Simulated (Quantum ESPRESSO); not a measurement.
# Carriers in SnCl2 (invented, CdI2 type), part 2 of 5

Wanted: the gap, valleys, effective masses and constant-relaxation-time transport of SnCl2 (invented, CdI2 type).

Quantum ESPRESSO 7.5; DFT PBEsol, scalar-relativistic, plane waves, PseudoDojo norm-conserving pseudopotentials.

So far, gap on the ground-state mesh (eV): step 2 (a first look on a coarse mesh) 2.25.

### Step 3. Relaxation

Gaps and masses hang on the geometry, which is therefore relaxed at this level first.

relax.in reads:

```
&CONTROL
  calculation   = 'vc-relax'
  prefix        = 'x'
  outdir        = './tmp'
  pseudo_dir    = './pseudo'
  tprnfor       = .true.
  tstress       = .true.
  forc_conv_thr = 2.0d-05
  etot_conv_thr = 1.0d-07
  nstep         = 40
/
&SYSTEM
  ibrav       = 0
  nat         = 3
  ntyp        = 2
  ecutwfc     = 72.0
  occupations = 'fixed'
  nbnd        = 16
/
&ELECTRONS
  conv_thr         = 1.0d-11
  mixing_beta      = 0.7
  electron_maxstep = 100
/
&IONS
/
&CELL
  press_conv_thr = 0.1
/
ATOMIC_SPECIES
 Sn    118.7100  Sn.upf
 Cl     35.4500  Cl.upf
CELL_PARAMETERS angstrom
     3.903230287    0.000000000    0.000000000
    -1.951615144    3.380296586    0.000000000
     0.000000000    0.000000000    6.486970000
ATOMIC_POSITIONS crystal
 Sn     0.000000000   0.000000000   0.000000000
 Cl     0.333333333   0.666666667   0.245644000
 Cl     0.666666667   0.333333333   0.754356000
K_POINTS automatic
 9 9 4 0 0 0
```

The run is started by

```sh
> OMP_NUM_THREADS=1 mpirun -n 4 pw.x -nk 4 -in relax.in > relax.out
```

Output:

```text
[banner, memory and clock lines left out]
Program PWSCF v.7.5

     Message from routine setup:
     using ibrav=0 with symmetry is DISCOURAGED, use correct ibrav instead

     G-vector sticks info

     bravais-lattice index     =            0
     lattice parameter (alat)  =       7.3760  a.u.
     unit-cell volume          =     577.5871 (a.u.)^3
     number of atoms/cell      =            3
     number of atomic types    =            2
     number of electrons       =        28.00
     number of Kohn-Sham states=           16
     kinetic-energy cutoff     =      72.0000  Ry
     charge density cutoff     =     288.0000  Ry
     scf convergence threshold =      1.0E-11
     mixing beta               =       0.7000
     number of iterations used =            8  plain     mixing
     energy convergence thresh.=      1.0E-07
     force convergence thresh. =      2.0E-05
     press convergence thresh. =      1.0E-01
     Exchange-correlation= PBESOL
                           (   1   4  10   8   0   0   0)
     nstep                     =           40

     celldm(1)=   7.376036  celldm(2)=   0.000000  celldm(3)=   0.000000
     celldm(4)=   0.000000  celldm(5)=   0.000000  celldm(6)=   0.000000

     crystal axes: (cart. coord. in units of alat)
               a(1) = (   1.000000   0.000000   0.000000 )
               a(2) = (  -0.500000   0.866025   0.000000 )
               a(3) = (   0.000000   0.000000   1.661949 )

     reciprocal axes: (cart. coord. in units 2 pi/alat)
               b(1) = (  1.000000  0.577350 -0.000000 )
               b(2) = (  0.000000  1.154701  0.000000 )
               b(3) = (  0.000000 -0.000000  0.601703 )

     PseudoPot. # 1 for Sn read from file:
     ./pseudo/Sn.upf
     Pseudo is Norm-conserving + core correction, Zval = 14.0
     Using radial grid of 1628 points,  6 beta functions with:
                l(1) =   0
                l(2) =   0
                l(3) =   1
                l(4) =   1
                l(5) =   2
                l(6) =   2

     PseudoPot. # 2 for Cl read from file:
     ./pseudo/Cl.upf
     Pseudo is Norm-conserving + core correction, Zval =  7.0
     Using radial grid of 1028 points,  6 beta functions with:
                l(1) =   0
                l(2) =   0
                l(3) =   1
                l(4) =   1
                l(5) =   2
                l(6) =   2

     atomic species   valence    mass     pseudopotential
     Sn               14.00   118.71000     Sn( 1.00)
     Cl                7.00    35.45000     Cl( 1.00)

     12 Sym. Ops., with inversion, found

   Cartesian axes

     site n.     atom                  positions (alat units)
         1        Sn     tau(   1) = (   0.0000000   0.0000000   0.0000000  )
         2        Cl     tau(   2) = (  -0.0000000   0.5773503   0.4082478  )
         3        Cl     tau(   3) = (   0.5000000   0.2886751   1.2537013  )

     number of k points=    43
                       cart. coord. in units 2pi/alat
        k(    1) = (   0.0000000   0.0000000   0.0000000), wk =   0.0061728
        k(    2) = (   0.0000000   0.0000000   0.1504258), wk =   0.0123457
        k(    3) = (   0.0000000   0.0000000  -0.3008516), wk =   0.0061728
        k(    4) = (   0.0000000   0.1283001   0.0000000), wk =   0.0370370
        k(    5) = (   0.0000000   0.1283001   0.1504258), wk =   0.0370370
        k(    6) = (   0.0000000   0.1283001  -0.3008516), wk =   0.0370370
        k(    7) = (   0.0000000   0.2566001   0.0000000), wk =   0.0370370
        k(    8) = (   0.0000000   0.2566001   0.1504258), wk =   0.0370370
        k(    9) = (   0.0000000   0.2566001  -0.3008516), wk =   0.0370370
        k(   10) = (   0.0000000   0.3849002   0.0000000), wk =   0.0370370
        k(   11) = (   0.0000000   0.3849002   0.1504258), wk =   0.0370370
        k(   12) = (   0.0000000   0.3849002  -0.3008516), wk =   0.0370370
        k(   13) = (   0.0000000   0.5132002   0.0000000), wk =   0.0370370
        k(   14) = (   0.0000000   0.5132002   0.1504258), wk =   0.0370370
        k(   15) = (   0.0000000   0.5132002  -0.3008516), wk =   0.0370370
        k(   16) = (   0.1111111   0.1924501   0.0000000), wk =   0.0370370
[...]
Dense  grid:    47623 G-vectors     FFT dimensions: (  40,  40,  72)

     Initial potential from superposition of free atoms

     starting charge      27.9986, renormalised to      28.0000
     Starting wfcs are   17 randomized atomic wfcs

     per-process dynamical memory:    51.4 Mb

     Self-consistent Calculation

     iteration #  1     ecut=    72.00 Ry     beta= 0.70
     Davidson diagonalization with overlap
     ethr =  1.00E-02,  avg # of iterations =  2.4

     Threshold (ethr) on eigenvalues was too large:
     Diagonalizing with lowered threshold

     Davidson diagonalization with overlap
     ethr =  3.91E-04,  avg # of iterations =  3.3

     total energy              =    -222.85018579 Ry
     estimated scf accuracy    <       0.09267232 Ry

     iteration #  2     ecut=    72.00 Ry     beta= 0.70
     Davidson diagonalization with overlap
     ethr =  3.31E-04,  avg # of iterations =  2.7

     total energy              =    -222.87119024 Ry
     estimated scf accuracy    <       0.08647006 Ry

     iteration #  3     ecut=    72.00 Ry     beta= 0.70
     Davidson diagonalization with overlap
     ethr =  3.09E-04,  avg # of iterations =  2.0

     total energy              =    -222.88967738 Ry
     estimated scf accuracy    <       0.00090757 Ry

     iteration #  4     ecut=    72.00 Ry     beta= 0.70
     Davidson diagonalization with overlap
     ethr =  3.24E-06,  avg # of iterations =  5.6

     total energy              =    -222.88996006 Ry
     estimated scf accuracy    <       0.00012012 Ry

     iteration #  5     ecut=    72.00 Ry     beta= 0.70
     Davidson diagonalization with overlap
     ethr =  4.29E-07,  avg # of iterations =  2.0

     total energy              =    -222.88997588 Ry
     estimated scf accuracy    <       0.00000323 Ry

     iteration #  6     ecut=    72.00 Ry     beta= 0.70
     Davidson diagonalization with overlap
     ethr =  1.15E-08,  avg # of iterations =  3.9

     total energy              =    -222.88997727 Ry
     estimated scf accuracy    <       0.00000048 Ry

     iteration #  7     ecut=    72.00 Ry     beta= 0.70
     Davidson diagonalization with overlap
     ethr =  1.72E-09,  avg # of iterations =  2.1

     total energy              =    -222.88997737 Ry
     estimated scf accuracy    <          5.5E-09 Ry

     iteration #  8     ecut=    72.00 Ry     beta= 0.70
     Davidson diagonalization with overlap
[...]
2        Cl     tau(   2) = (  -0.0000000   0.6171381   0.3867348  )
         3        Cl     tau(   3) = (   0.5344572   0.3085690   1.1901221  )

     number of k points=    43
                       cart. coord. in units 2pi/alat
[...]
k(   36) = (   0.3118428   0.5401277  -0.3170865), wk =   0.0123457
        k(   37) = (  -0.0000000   0.1200284  -0.1585432), wk =   0.0370370
        k(   38) = (  -0.0000000   0.2400567  -0.1585432), wk =   0.0370370
        k(   39) = (  -0.0000000   0.3600851  -0.1585432), wk =   0.0370370
        k(   40) = (  -0.0000000   0.4801135  -0.1585432), wk =   0.0370370
        k(   41) = (  -0.1039476   0.3000709  -0.1585432), wk =   0.0740741
        k(   42) = (  -0.1039476   0.4200993  -0.1585432), wk =   0.0740741
        k(   43) = (  -0.2078952   0.4801135  -0.1585432), wk =   0.0740741

     Dense  grid:    51639 G-vectors     FFT dimensions: (  45,  45,  64)

     Initial potential from superposition of free atoms

     starting charge      27.9986, renormalised to      28.0000
     Starting wfcs are   17 randomized atomic wfcs

     per-process dynamical memory:    55.3 Mb

     Self-consistent Calculation

[...]
total energy              =    -222.90131835 Ry
[...]
iteration #  7     ecut=    72.00 Ry     beta= 0.70
     Davidson diagonalization with overlap
     ethr =  1.53E-09,  avg # of iterations =  2.5

     total energy              =    -222.90131845 Ry
     estimated scf accuracy    <       0.00000005 Ry

     iteration #  8     ecut=    72.00 Ry     beta= 0.70
     Davidson diagonalization with overlap
     ethr =  1.73E-10,  avg # of iterations =  2.5

     total energy              =    -222.90131846 Ry
     estimated scf accuracy    <          8.1E-09 Ry

     iteration #  9     ecut=    72.00 Ry     beta= 0.70
     Davidson diagonalization with overlap
     ethr =  2.89E-11,  avg # of iterations =  2.3

     total energy              =    -222.90131846 Ry
     estimated scf accuracy    <          3.3E-10 Ry

     iteration # 10     ecut=    72.00 Ry     beta= 0.70
     Davidson diagonalization with overlap
     ethr =  1.19E-12,  avg # of iterations =  3.3

     total energy              =    -222.90131846 Ry
     estimated scf accuracy    <          1.1E-10 Ry

     iteration # 11     ecut=    72.00 Ry     beta= 0.70
     Davidson diagonalization with overlap
     ethr =  3.89E-13,  avg # of iterations =  2.8

     total energy              =    -222.90131846 Ry
     estimated scf accuracy    <          1.7E-11 Ry

     iteration # 12     ecut=    72.00 Ry     beta= 0.70
     Davidson diagonalization with overlap
     ethr =  1.00E-13,  avg # of iterations =  2.0

     total energy              =    -222.90131846 Ry
     estimated scf accuracy    <          3.6E-12 Ry

     iteration # 13     ecut=    72.00 Ry     beta= 0.70
     Davidson diagonalization with overlap
     ethr =  1.00E-13,  avg # of iterations =  1.8

     total energy              =    -222.90131846 Ry
     estimated scf accuracy    <          4.4E-13 Ry

     iteration # 14     ecut=    72.00 Ry     beta= 0.70
     Davidson diagonalization with overlap
     ethr =  1.00E-13,  avg # of iterations =  1.0

     End of self-consistent calculation

[...]
k =-0.0000-0.0000-0.3171 (  6488 PWs)   bands (ev):

[...]
k =-0.0000 0.1200 0.0000 (  6465 PWs)   bands (ev):

[...]
k =-0.0000 0.1200 0.1585 (  6471 PWs)   bands (ev):

[...]
k =-0.0000 0.2401 0.0000 (  6450 PWs)   bands (ev):

[...]
k =-0.0000 0.2401 0.1585 (  6476 PWs)   bands (ev):

[...]
k =-0.0000 0.3601 0.0000 (  6462 PWs)   bands (ev):

[...]
k =-0.0000 0.3601 0.1585 (  6465 PWs)   bands (ev):

[...]
k =-0.0000 0.4801 0.0000 (  6470 PWs)   bands (ev):

[...]
k =-0.0000 0.4801 0.1585 (  6447 PWs)   bands (ev):

[...]
k =-0.0000 0.4801-0.3171 (  6444 PWs)   bands (ev):

[...]
k = 0.1039 0.1800-0.3171 (  6488 PWs)   bands (ev):

[...]
k = 0.1039 0.3001-0.3171 (  6474 PWs)   bands (ev):

[...]
k = 0.1039 0.4201-0.3171 (  6444 PWs)   bands (ev):

[...]
k = 0.1039 0.5401 0.0000 (  6480 PWs)   bands (ev):

[...]
k = 0.1039 0.5401 0.1585 (  6450 PWs)   bands (ev):

[...]
k = 0.1039 0.5401-0.3171 (  6438 PWs)   bands (ev):

[...]
k = 0.2079 0.3601 0.0000 (  6449 PWs)   bands (ev):

[...]
k = 0.2079 0.3601 0.1585 (  6445 PWs)   bands (ev):

[...]
k = 0.2079 0.3601-0.3171 (  6458 PWs)   bands (ev):

[...]
k = 0.2079 0.4801 0.0000 (  6469 PWs)   bands (ev):

[...]
k = 0.2079 0.4801 0.1585 (  6452 PWs)   bands (ev):

[...]
k = 0.2079 0.4801-0.3171 (  6462 PWs)   bands (ev):

[...]
k = 0.3118 0.5401 0.0000 (  6480 PWs)   bands (ev):

[...]
k = 0.3118 0.5401 0.1585 (  6447 PWs)   bands (ev):

[...]
k = 0.3118 0.5401-0.3171 (  6468 PWs)   bands (ev):

[...]
k =-0.0000 0.1200-0.1585 (  6471 PWs)   bands (ev):

[...]
k =-0.0000 0.2401-0.1585 (  6476 PWs)   bands (ev):

[...]
k =-0.0000 0.3601-0.1585 (  6465 PWs)   bands (ev):

[...]
k =-0.0000 0.4801-0.1585 (  6447 PWs)   bands (ev):

   -17.4031 -17.3807 -17.3766 -17.3661 -17.3497 -11.0565 -10.8571  -3.2503
    -0.8686   0.0756   0.3691   1.0780   1.2143   2.7768   6.2536   7.9272

          k =-0.1039 0.3001-0.1585 (  6458 PWs)   bands (ev):

   -17.3917 -17.3822 -17.3765 -17.3679 -17.3567 -11.2144 -10.8804  -3.0055
    -0.4475   0.1448   0.5322   0.9797   1.3287   2.9728   6.3506   7.1635

          k =-0.1039 0.4201-0.1585 (  6456 PWs)   bands (ev):

   -17.3989 -17.3802 -17.3779 -17.3665 -17.3525 -11.0848 -10.8577  -3.1879
    -0.7712  -0.0097   0.3482   0.9763   1.2838   2.9485   6.4150   7.6336

          k =-0.2079 0.4801-0.1585 (  6452 PWs)   bands (ev):

   -17.3961 -17.3833 -17.3775 -17.3647 -17.3551 -10.9911 -10.8685  -3.2647
    -0.6940  -0.3428   0.1304   0.9519   1.2201   3.0478   6.9853   7.5854

     highest occupied, lowest unoccupied level (ev):     3.2281    5.2852

!    total energy              =    -222.90131846 Ry
     estimated scf accuracy    <          1.1E-14 Ry

     The total energy is the sum of the following terms:
     one-electron contribution =    -105.54572732 Ry
     hartree contribution      =      65.24251819 Ry
     xc contribution           =     -61.29021877 Ry
     ewald contribution        =    -121.30789055 Ry

     convergence has been achieved in  14 iterations

     Forces acting on atoms (cartesian axes, Ry/au):

     atom    1 type  1   force =     0.00000000    0.00000000    0.00000000
     atom    2 type  2   force =     0.00000000    0.00000000   -0.00000059
     atom    3 type  2   force =    -0.00000000   -0.00000000    0.00000059

     Total force =     0.000001     Total SCF correction =     0.000000
     SCF correction compared to forces is large: reduce conv_thr to get better values

     Computing stress (Cartesian axis) and pressure

          total   stress  (Ry/bohr**3)                   (kbar)     P=        2.10
   0.00002013   0.00000000  -0.00000000            2.96        0.00       -0.00
   0.00000000   0.00002013  -0.00000000            0.00        2.96       -0.00
   0.00000000   0.00000000   0.00000251            0.00        0.00        0.37

     XML data file, charge density, pseudopotentials, collected wavefunctions
```

Wall time 7.1 min (4 MPI ranks of Arm Neoverse V1, shared host); peak memory 0.11 GiB; 29 min of CPU time.

Step by step (22 of 26):

| step | energy less that of the first step (eV) | largest force (eV/Å) | volume (Å³) |
| --- | --- | --- | --- |
| 1 | 0.0000 | 0.4722 | 85.59 |
| 2 | -0.0535 | 0.2589 | 87.50 |
| 3 | -0.0892 | 0.0648 | 89.53 |
| 5 | -0.1159 | 0.1951 | 93.20 |
| 6 | -0.1230 | 0.2129 | 94.19 |
| 7 | -0.1334 | 0.1956 | 95.38 |
| 8 | -0.1427 | 0.1176 | 96.17 |
| 9 | -0.1461 | 0.0419 | 95.78 |
| 11 | -0.1469 | 0.0102 | 95.15 |
| 12 | -0.1469 | 0.0105 | 95.09 |
| 13 | -0.1469 | 0.0106 | 95.03 |
| 14 | -0.1470 | 0.0106 | 94.93 |
| 15 | -0.1470 | 0.0105 | 94.81 |
| 16 | -0.1471 | 0.0103 | 94.66 |
| 18 | -0.1473 | 0.0091 | 94.18 |
| 19 | -0.1474 | 0.0079 | 93.79 |
| 20 | -0.1476 | 0.0057 | 93.25 |
| 21 | -0.1477 | 0.0017 | 92.56 |
| 22 | -0.1477 | 0.0003 | 92.59 |
| 24 | -0.1478 | 0.0001 | 92.78 |
| 25 | -0.1478 | 0.0000 | 92.79 |
| 26 | -0.1543 | 0.0000 | 92.79 |

| conventional cell, symmetrised | before | after | change |
| --- | --- | --- | --- |
| a (Å) | 3.903 | 4.172 | +6.9 % |
| b (Å) | 3.903 | 4.172 | +6.9 % |
| c (Å) | 6.487 | 6.155 | -5.1 % |
| volume (Å³/atom) | 28.53 | 30.93 | +8.4 % |

The relaxed structure:

```cif
data_structure
_symmetry_space_group_name_H-M 'P 1'
_symmetry_Int_Tables_number 1
_cell_length_a 4.1722
_cell_length_b 4.1722
_cell_length_c 6.1548
_cell_angle_alpha 90.000
_cell_angle_beta 90.000
_cell_angle_gamma 120.000
_cell_volume 92.79
loop_
_atom_site_label
_atom_site_type_symbol
_atom_site_fract_x
_atom_site_fract_y
_atom_site_fract_z
_atom_site_occupancy
Sn1 Sn 0.00000 0.00000 0.00000 1
Cl2 Cl 0.33333 0.66667 0.24526 1
Cl3 Cl 0.66667 0.33333 0.75474 1
```

Numbers from this step:

| Property | Result |
| --- | --- |
| free energy | -3032.7269 eV |
| energy per atom | -1010.9090 eV |
| volume per atom | 30.93 Å³ |
| pressure | 0.2097 GPa |
| gap on the ground-state mesh | 2.057 eV |

The relaxation ends with a largest force of 1.5e-5 eV/Å.

[end of part 2 of 5]

[Launcher and loader lines and one remark on files are left out of these logs.]

[Logs are printed without paths, hosts, clocks, repeated set-up lines and the standing remarks that a program may print on its own settings, such as how far it seeks lower states.]

[Hosts, paths, dates, database ids (printed as entryN), source tags and the programs' standing remarks are cut or masked in the printed files.]
